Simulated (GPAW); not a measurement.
# Work function of 2H-CrSe2 monolayer at several levels

Wanted: work functions and dipole of 2H-CrSe2 monolayer, with the cost of each level. Where a layer proves gapped, the work function hangs on where the smearing puts the Fermi level, and the band edges take its place.

Program: GPAW 26.7.0. Level of theory: GPAW, PAW setups; layer in a repeated cell with vacuum, relaxation of atoms and in-plane cell, in the first sound run; inputs show where later runs differ. Results are calculated unless marked as measured.

Report form: the programs' logs are mostly left out.

**1. The starting structure**

The cell holds 3 atoms: 2 Se and 1 Cr. Its edges and angles: a = 3.210 Å, b = 3.210 Å, c = 17.269 Å, α = 90.0°, β = 90.0°, γ = 120.0°. Vacuum lies along c.

**2. Relaxation**

Forces are removed first; all later runs use this geometry.

run.py reads:

```python
import json
import numpy as np
from ase import Atoms
from ase.filters import FrechetCellFilter
from ase.optimize import BFGS
from gpaw import GPAW, PW

slab = Atoms(
    ['Se', 'Cr', 'Se'],
    positions=[
        [-0.00000, 1.85329, 7.00000],
        [0.00000, 0.00000, 8.63436],
        [-0.00000, 1.85329, 10.26873]],
    cell=[[3.21, 0.0, 0.0], [-1.605, 2.77994, 0.0], [0.0, 0.0, 17.2687]],
    pbc=[True, True, True])

slab.calc = GPAW(mode=PW(600), xc='PBE', kpts={'size': (12, 12, 1), 'gamma': True},
                 occupations={'name': 'fermi-dirac', 'width': 0.05}, nbands='160%',
                 convergence={'density': 1e-05}, maxiter=200,
                 symmetry={'tolerance': 1e-3}, txt='slab.txt')
result = {}
# The in-plane cell is free; stress needs a cell that repeats along all three vectors
path = []
opt = BFGS(FrechetCellFilter(slab, mask=[1, 1, 0, 0, 0, 1]), maxstep=0.2)
opt.attach(lambda: path.append((slab.get_potential_energy(), slab.positions.tolist(), slab.get_forces().tolist())))
result['relaxed'] = bool(opt.run(fmax=0.02, steps=45))
result['path'] = path
result['cell'] = slab.cell.tolist()
print('in-plane lattice', slab.cell.cellpar().round(4)[[0, 1, 5]])
energy = slab.get_potential_energy()
fermi = slab.calc.get_fermi_level()
v = slab.calc.get_electrostatic_potential().mean((0, 1)) - fermi
n = slab.calc.get_pseudo_density().mean((0, 1))
L = slab.cell[2, 2]
z = np.arange(len(v)) * L / len(v)
low, high = slab.positions[:, 2].min(), slab.positions[:, 2].max()
below, above = np.interp([low - 4.8, high + 4.8], z, v)
slopes = [np.interp(x, z, np.gradient(v, z)) for x in (low - 4.8, high + 4.8)]
eps = np.array([[slab.calc.get_eigenvalues(k, s) for k in range(len(slab.calc.get_ibz_k_points()))]
                for s in range(slab.calc.get_number_of_spins())]) - fermi
top, bottom = eps[eps < 0].max(), eps[eps > 0].min()
dipole = slab.get_dipole_moment()[2]
print(f'energy {energy:.4f} eV, Fermi level {fermi:.4f} eV, dipole {dipole:.5f} e A')
print(f'potential 4.8 A off the faces, from the Fermi level: lower {below:.4f} eV, upper {above:.4f} eV')
print(f'slope of the potential there: lower {slopes[0]:.5f}, upper {slopes[1]:.5f} eV/A')
print(f'nearest levels on the mesh: {top:.4f} and {bottom:.4f} eV')
print('magnetic moment', round(slab.get_magnetic_moment(), 3))
result.update(energy=energy, fermi=fermi, dipole=dipole, below=below, above=above, slopes=slopes, edges=[top, bottom],
              z=z.tolist(), v=v.tolist(), n=n.tolist(), positions=slab.positions.tolist(),
              forces=slab.get_forces(apply_constraint=False).tolist(), moments=slab.get_magnetic_moments().tolist())
json.dump(result, open('result.json', 'w'))
```

Started as:

```sh
> OMP_NUM_THREADS=1 OPENBLAS_NUM_THREADS=1 python run.py
```

The job ended after 2.8 min (1 thread of Arm Neoverse V2, shared host; peak memory 0.32 GiB).

This run has no spin polarisation, although Cr can carry a moment.

Numbers from this step:

| Property | Result |
| --- | --- |
| dipole along the normal | 4.97e-4 e·Å |
| levels nearest the Fermi level on the mesh | -0.3716, 0.3703 eV from the Fermi level |

Electrostatic potential energy of an electron (without an applied field's), less the Fermi level, planar mean against z:

| z (Å) | electrostatic potential energy of an electron (without an applied field's), less the Fermi level, planar mean (eV) |
| --- | --- |
| 0 | 4.90 |
| 1 | 4.90 |
| 2 | 4.90 |
| 3 | 4.90 |
| 4 | 4.90 |
| 5 | 4.78 |
| 6 | 2.44 |
| 7 | -21.6 |
| 8 | -5.37 |
| 9 | -9.35 |
| 10 | -18.2 |
| 11 | -0.510 |
| 12 | 4.62 |
| 13 | 4.89 |
| 14 | 4.90 |
| 15 | 4.90 |
| 16 | 4.90 |
| 17 | 4.90 |

The pseudo valence density, planar mean by z:

z (Å), pseudo valence density, planar mean (e/Å³) and a bar from the least value:
```
     0.00      0.000 
     0.53      0.000 
     0.88      0.000 
     1.41      0.000 
     1.76      0.000 
     2.29      0.000 
     2.82      0.000 
     3.17      0.000 
     3.70      0.000 
     4.23      0.001 
     4.58      0.002 
     5.11      0.008 #
     5.46      0.024 #
     5.99      0.114 #######
     6.52      0.366 ######################
     6.87      0.310 ##################
     7.40      0.460 ###########################
     7.93      0.400 ########################
     8.28      0.428 ##########################
     8.81      0.502 ##############################
     9.16      0.393 #######################
     9.69      0.473 ############################
    10.22      0.219 #############
    10.57      0.402 ########################
    11.10      0.181 ###########
    11.63      0.041 ##
    11.98      0.014 #
    12.51      0.003 
    12.86      0.001 
    13.39      0.000 
    13.92      0.000 
    14.27      0.000 
    14.80      0.000 
    15.33      0.000 
    15.68      0.000 
    16.21      0.000 
    16.56      0.000 
    17.09      0.000
```

The relaxation lowered the energy of the cell by 0.0529 eV (energies extrapolated to zero smearing; the optimiser's log prints free energies). The largest force left on a free atom is 0.019 eV/Å.

**3. Plane waves, PBE**

The work function is the vacuum plateau of the electrostatic potential less the Fermi level; a dipole layer lets the two faces have plateaus of their own.

This step: GPAW, PAW setups; slab in vacuum (GPAW 26.7.0).

The cell differs from the one that the last finished run ended in (c 17.269 → 17.149 Å).

run.py: that of step 2 with these lines changed.

```diff
@@ -3,4 +3,2 @@
 from ase import Atoms
-from ase.filters import FrechetCellFilter
-from ase.optimize import BFGS
 from gpaw import GPAW, PW
@@ -10,21 +8,14 @@
     positions=[
-        [-0.00000, 1.85329, 7.00000],
-        [0.00000, 0.00000, 8.63436],
-        [-0.00000, 1.85329, 10.26873]],
-    cell=[[3.21, 0.0, 0.0], [-1.605, 2.77994, 0.0], [0.0, 0.0, 17.2687]],
-    pbc=[True, True, True])
+        [-0.00000, 1.85339, 7.00000],
+        [-0.00000, -0.00000, 8.57473],
+        [-0.00000, 1.85339, 10.14948]],
+    cell=[[3.21017, -0.0, 0.0], [-1.60508, 2.78008, 0.0], [0.0, 0.0, 17.1495]],
+    pbc=[True, True, False])
 
-slab.calc = GPAW(mode=PW(600), xc='PBE', kpts={'size': (12, 12, 1), 'gamma': True},
+slab.calc = GPAW(mode=PW(400), xc='PBE', kpts={'size': (12, 12, 1), 'gamma': True},
                  occupations={'name': 'fermi-dirac', 'width': 0.05}, nbands='160%',
                  convergence={'density': 1e-05}, maxiter=200,
+                 poissonsolver={'dipolelayer': 'xy'},
                  symmetry={'tolerance': 1e-3}, txt='slab.txt')
 result = {}
-# The in-plane cell is free; stress needs a cell that repeats along all three vectors
-path = []
-opt = BFGS(FrechetCellFilter(slab, mask=[1, 1, 0, 0, 0, 1]), maxstep=0.2)
-opt.attach(lambda: path.append((slab.get_potential_energy(), slab.positions.tolist(), slab.get_forces().tolist())))
-result['relaxed'] = bool(opt.run(fmax=0.02, steps=45))
-result['path'] = path
-result['cell'] = slab.cell.tolist()
-print('in-plane lattice', slab.cell.cellpar().round(4)[[0, 1, 5]])
 energy = slab.get_potential_energy()
```

Wall time 16 s (1 thread); peak memory 0.17 GiB.

Numbers from this step:

```yaml
dipole_along_the_normal: 2.28e-5 e·Å
levels_nearest_the_fermi_level_on_the_mesh: -0.3715, 0.3703 eV from the Fermi level
upper_work_function: 4.905 eV
lower_work_function: 4.900 eV
upper_ionisation_energy: 5.277 eV
```

Table of electrostatic potential energy of an electron (without an applied field's), less the Fermi level, planar mean by z:

| z (Å) | electrostatic potential energy of an electron (without an applied field's), less the Fermi level, planar mean (eV) |
| --- | --- |
| 0 | 4.90 |
| 1 | 4.90 |
| 2 | 4.90 |
| 3 | 4.90 |
| 4 | 4.89 |
| 5 | 4.75 |
| 6 | 1.97 |
| 7 | -22.0 |
| 8 | -5.99 |
| 9 | -8.21 |
| 10 | -19.9 |
| 11 | 0.320 |
| 12 | 4.67 |
| 13 | 4.89 |
| 14 | 4.90 |
| 15 | 4.91 |
| 16 | 4.91 |
| 17 | 4.90 |

Pseudo valence density, planar mean against z:

z (Å), pseudo valence density, planar mean (e/Å³) and a bar from the least value:
```
     0.00      0.000 
     0.64      0.000 
     1.07      0.000 
     1.71      0.000 
     2.36      0.000 
     3.00      0.000 
     3.43      0.000 
     4.07      0.000 
     4.72      0.003 
     5.36      0.021 #
     5.79      0.076 #####
     6.43      0.352 ######################
     7.07      0.249 ###############
     7.50      0.476 #############################
     8.15      0.407 #########################
     8.79      0.486 ##############################
     9.43      0.428 ##########################
     9.86      0.433 ###########################
    10.50      0.401 #########################
    11.15      0.138 #########
    11.58      0.041 ###
    12.22      0.006 
    12.86      0.001 
    13.51      0.000 
    13.93      0.000 
    14.58      0.000 
    15.22      0.000 
    15.86      0.000 
    16.29      0.000 
    16.94      0.000
```

The layer is gapped, so the Fermi level lies somewhere inside the gap, set by smearing and numerics, and these work functions are no property of the material; the band edges below the vacuum level are. The potential is flat to 2.3e-4 eV/Å where it is read, so the vacuum is wide enough.

**4. Self-consistent run: xc = "revPBE"**

The same geometry under revPBE, to see how far the functional moves the levels against the vacuum.

run.py: that of step 3 with these lines changed.

```diff
@@ -14,3 +14,3 @@
 
-slab.calc = GPAW(mode=PW(400), xc='PBE', kpts={'size': (12, 12, 1), 'gamma': True},
+slab.calc = GPAW(mode=PW(400), xc='revPBE', kpts={'size': (12, 12, 1), 'gamma': True},
                  occupations={'name': 'fermi-dirac', 'width': 0.05}, nbands='160%',
```

Elapsed: 15 s, on 1 thread; peak memory 0.17 GiB.

Numbers from this step:

| Property | Result |
| --- | --- |
| dipole along the normal | 2.22e-5 e·Å |
| levels nearest the Fermi level on the mesh | -0.3706, 0.3698 eV from the Fermi level |
| upper work function | 4.799 eV |
| lower work function | 4.794 eV |
| upper ionisation energy | 5.170 eV |

The electrostatic potential energy of an electron (without an applied field's), less the Fermi level, planar mean by z:

```csv
z (Å),"electrostatic potential energy of an electron (without an applied field's), less the Fermi level, planar mean (eV)"
0.0,4.80
0.5,4.79
1.0,4.79
1.5,4.79
2.0,4.79
2.5,4.79
3.0,4.79
3.5,4.79
4.0,4.79
4.5,4.76
5.0,4.64
5.5,4.14
6.0,1.89
6.5,-7.29
7.0,-22.0
7.5,-8.91
8.0,-6.07
8.5,-13.9
9.0,-8.28
9.5,-6.15
10.0,-20.0
10.5,-12.5
11.0,0.245
11.5,3.77
12.0,4.57
12.5,4.74
13.0,4.79
13.5,4.80
14.0,4.80
14.5,4.80
15.0,4.80
15.5,4.80
16.0,4.80
16.5,4.80
17.0,4.80
```

The pseudo valence density, planar mean by z:

| z (Å) | pseudo valence density, planar mean (e/Å³) |
| --- | --- |
| 0.00 | -2.9e-6 |
| 0.64 | 3.1e-6 |
| 1.07 | 3.2e-6 |
| 1.71 | -2.3e-6 |
| 2.36 | 7.2e-6 |
| 3.00 | 2.0e-5 |
| 3.43 | 7.2e-5 |
| 4.07 | 4.7e-4 |
| 4.72 | 0.00302 |
| 5.36 | 0.0211 |
| 5.79 | 0.0761 |
| 6.43 | 0.352 |
| 7.07 | 0.249 |
| 7.50 | 0.475 |
| 8.15 | 0.407 |
| 8.79 | 0.486 |
| 9.43 | 0.427 |
| 9.86 | 0.432 |
| 10.50 | 0.400 |
| 11.15 | 0.138 |
| 11.58 | 0.0404 |
| 12.22 | 0.00574 |
| 12.86 | 8.6e-4 |
| 13.51 | 1.4e-4 |
| 13.93 | 4.5e-5 |
| 14.58 | 3.9e-6 |
| 15.22 | 4.4e-6 |
| 15.86 | -2.8e-6 |
| 16.29 | -2.9e-6 |
| 16.94 | 3.1e-6 |

Force by atom:

```
atom  x (eV/Å)  y (eV/Å)  z (eV/Å)   size
 Se1     0.000     0.000    -0.158  0.158
 Cr2     0.000     0.000     0.000  0.000
 Se3     0.000     0.000     0.158  0.158
```

The highest filled level lies 0.371 eV under the Fermi level, so the ionisation energy from the upper face is 4.799 + 0.371 = 5.170 eV, against 5.277 eV in the base run.

**5. OptPBE vdW: xc = "optPBE-vdW"**

The same geometry under optPBE-vdW, to see how far the functional moves the levels against the vacuum (the van der Waals functionals take revPBE setups).

run.py: that of step 4 with these lines changed.

```diff
@@ -14,3 +14,3 @@
 
-slab.calc = GPAW(mode=PW(400), xc='revPBE', kpts={'size': (12, 12, 1), 'gamma': True},
+slab.calc = GPAW(mode=PW(400), xc='optPBE-vdW', kpts={'size': (12, 12, 1), 'gamma': True},
                  occupations={'name': 'fermi-dirac', 'width': 0.05}, nbands='160%',
```

Wall time 21 s (1 thread); peak memory 0.27 GiB.

This step gave:

```yaml
dipole_along_the_normal: 2.33e-5 e·Å
levels_nearest_the_fermi_level_on_the_mesh: -0.3678, 0.3658 eV from the Fermi level
upper_work_function: 5.146 eV
lower_work_function: 5.141 eV
upper_ionisation_energy: 5.514 eV
```

The highest filled level lies 0.368 eV under the Fermi level, so the ionisation energy from the upper face is 5.146 + 0.368 = 5.514 eV, against 5.277 eV in the base run.

**6. Self-consistent run: xc = "LDA"**

The same geometry under LDA, to see how far the functional moves the levels against the vacuum.

run.py: that of step 5 with these lines changed.

```diff
@@ -14,3 +14,3 @@
 
-slab.calc = GPAW(mode=PW(400), xc='optPBE-vdW', kpts={'size': (12, 12, 1), 'gamma': True},
+slab.calc = GPAW(mode=PW(400), xc='LDA', kpts={'size': (12, 12, 1), 'gamma': True},
                  occupations={'name': 'fermi-dirac', 'width': 0.05}, nbands='160%',
```

It took 21 s on 1 thread; peak memory 0.16 GiB.

Numbers from this step:

- dipole along the normal: 2.59e-5 e·Å
- levels nearest the Fermi level on the mesh: -0.3740, 0.3716 eV from the Fermi level
- upper work function: 5.181 eV
- lower work function: 5.176 eV
- upper ionisation energy: 5.555 eV

Electrostatic potential energy of an electron (without an applied field's), less the Fermi level, planar mean against z:

```
z (Å)  electrostatic potential energy of an electron (without an applied field's), less the Fermi level, planar mean (eV)
    0                                                                                                                5.18
    1                                                                                                                5.18
    2                                                                                                                5.18
    3                                                                                                                5.18
    4                                                                                                                5.17
    5                                                                                                                5.03
    6                                                                                                                2.24
    7                                                                                                               -21.6
    8                                                                                                               -5.66
    9                                                                                                               -7.88
   10                                                                                                               -19.6
   11                                                                                                               0.595
   12                                                                                                                4.95
   13                                                                                                                5.17
   14                                                                                                                5.18
   15                                                                                                                5.18
   16                                                                                                                5.18
   17                                                                                                                5.18
```

The highest filled level lies 0.374 eV under the Fermi level, so the ionisation energy from the upper face is 5.181 + 0.374 = 5.555 eV, against 5.277 eV in the base run.

**7. Self-consistent run: xc = "RPBE"**

The same geometry under RPBE, to see how far the functional moves the levels against the vacuum.

run.py: that of step 6 with these lines changed.

```diff
@@ -14,3 +14,3 @@
 
-slab.calc = GPAW(mode=PW(400), xc='LDA', kpts={'size': (12, 12, 1), 'gamma': True},
+slab.calc = GPAW(mode=PW(400), xc='RPBE', kpts={'size': (12, 12, 1), 'gamma': True},
                  occupations={'name': 'fermi-dirac', 'width': 0.05}, nbands='160%',
```

The job ended after 15 s (1 thread; peak memory 0.17 GiB).

This step gave:

| Quantity | Value |
| --- | --- |
| dipole along the normal | 2.20e-5 e·Å |
| levels nearest the Fermi level on the mesh | -0.3702, 0.3696 eV from the Fermi level |
| upper work function | 4.797 eV |
| lower work function | 4.792 eV |
| upper ionisation energy | 5.168 eV |

The highest filled level lies 0.370 eV under the Fermi level, so the ionisation energy from the upper face is 4.797 + 0.370 = 5.168 eV, against 5.277 eV in the base run.

**8. Self-consistent run: xc = "vdW-DF2"**

The same geometry under vdW-DF2, to see how far the functional moves the levels against the vacuum (the van der Waals functionals take revPBE setups).

run.py: that of step 7 with these lines changed.

```diff
@@ -14,3 +14,3 @@
 
-slab.calc = GPAW(mode=PW(400), xc='RPBE', kpts={'size': (12, 12, 1), 'gamma': True},
+slab.calc = GPAW(mode=PW(400), xc='vdW-DF2', kpts={'size': (12, 12, 1), 'gamma': True},
                  occupations={'name': 'fermi-dirac', 'width': 0.05}, nbands='160%',
```

Elapsed: 20 s, on 1 thread; peak memory 0.27 GiB.

This step gave:

* dipole along the normal: 2.38e-5 e·Å
* levels nearest the Fermi level on the mesh: -0.3650, 0.3612 eV from the Fermi level
* upper work function: 5.292 eV
* lower work function: 5.288 eV
* upper ionisation energy: 5.657 eV

The highest filled level lies 0.365 eV under the Fermi level, so the ionisation energy from the upper face is 5.292 + 0.365 = 5.657 eV, against 5.277 eV in the base run.

**9. Real-space grid: mode = "fd"**

A real-space grid is a second complete basis, so it checks the plane-wave result.

run.py: that of step 8 with these lines changed.

```diff
@@ -3,3 +3,3 @@
 from ase import Atoms
-from gpaw import GPAW, PW
+from gpaw import GPAW
 
@@ -14,3 +14,3 @@
 
-slab.calc = GPAW(mode=PW(400), xc='vdW-DF2', kpts={'size': (12, 12, 1), 'gamma': True},
+slab.calc = GPAW(mode='fd', h=0.18, xc='PBE', kpts={'size': (12, 12, 1), 'gamma': True},
                  occupations={'name': 'fermi-dirac', 'width': 0.05}, nbands='160%',
```

Wall time 100 s (1 thread); peak memory 0.34 GiB.

Numbers from this step:

- dipole along the normal: -1.97e-4 e·Å
- levels nearest the Fermi level on the mesh: -0.3712, 0.3700 eV from the Fermi level
- upper work function: 4.908 eV
- lower work function: 4.903 eV
- upper ionisation energy: 5.279 eV

The electrostatic potential energy of an electron (without an applied field's), less the Fermi level, planar mean by z:

| z (Å) | electrostatic potential energy of an electron (without an applied field's), less the Fermi level, planar mean (eV) |
| --- | --- |
| 0 | 4.91 |
| 1 | 4.90 |
| 2 | 4.90 |
| 3 | 4.90 |
| 4 | 4.89 |
| 5 | 4.75 |
| 6 | 1.96 |
| 7 | -22.0 |
| 8 | -5.96 |
| 9 | -8.21 |
| 10 | -20.1 |
| 11 | 0.355 |
| 12 | 4.67 |
| 13 | 4.89 |
| 14 | 4.91 |
| 15 | 4.91 |
| 16 | 4.91 |
| 17 | 4.91 |

The highest filled level lies 0.371 eV under the Fermi level, so the ionisation energy from the upper face is 4.908 + 0.371 = 5.279 eV, against 5.277 eV in the base run.

(Continued in part 2 of 2.)

[Logs are printed without paths, hosts, clocks, repeated set-up lines and the standing remarks that a program may print on its own settings, such as how far it seeks lower states.]

[Hosts, paths, dates, database ids (printed as entryN), source tags and the programs' standing remarks are cut or masked in the printed files.]
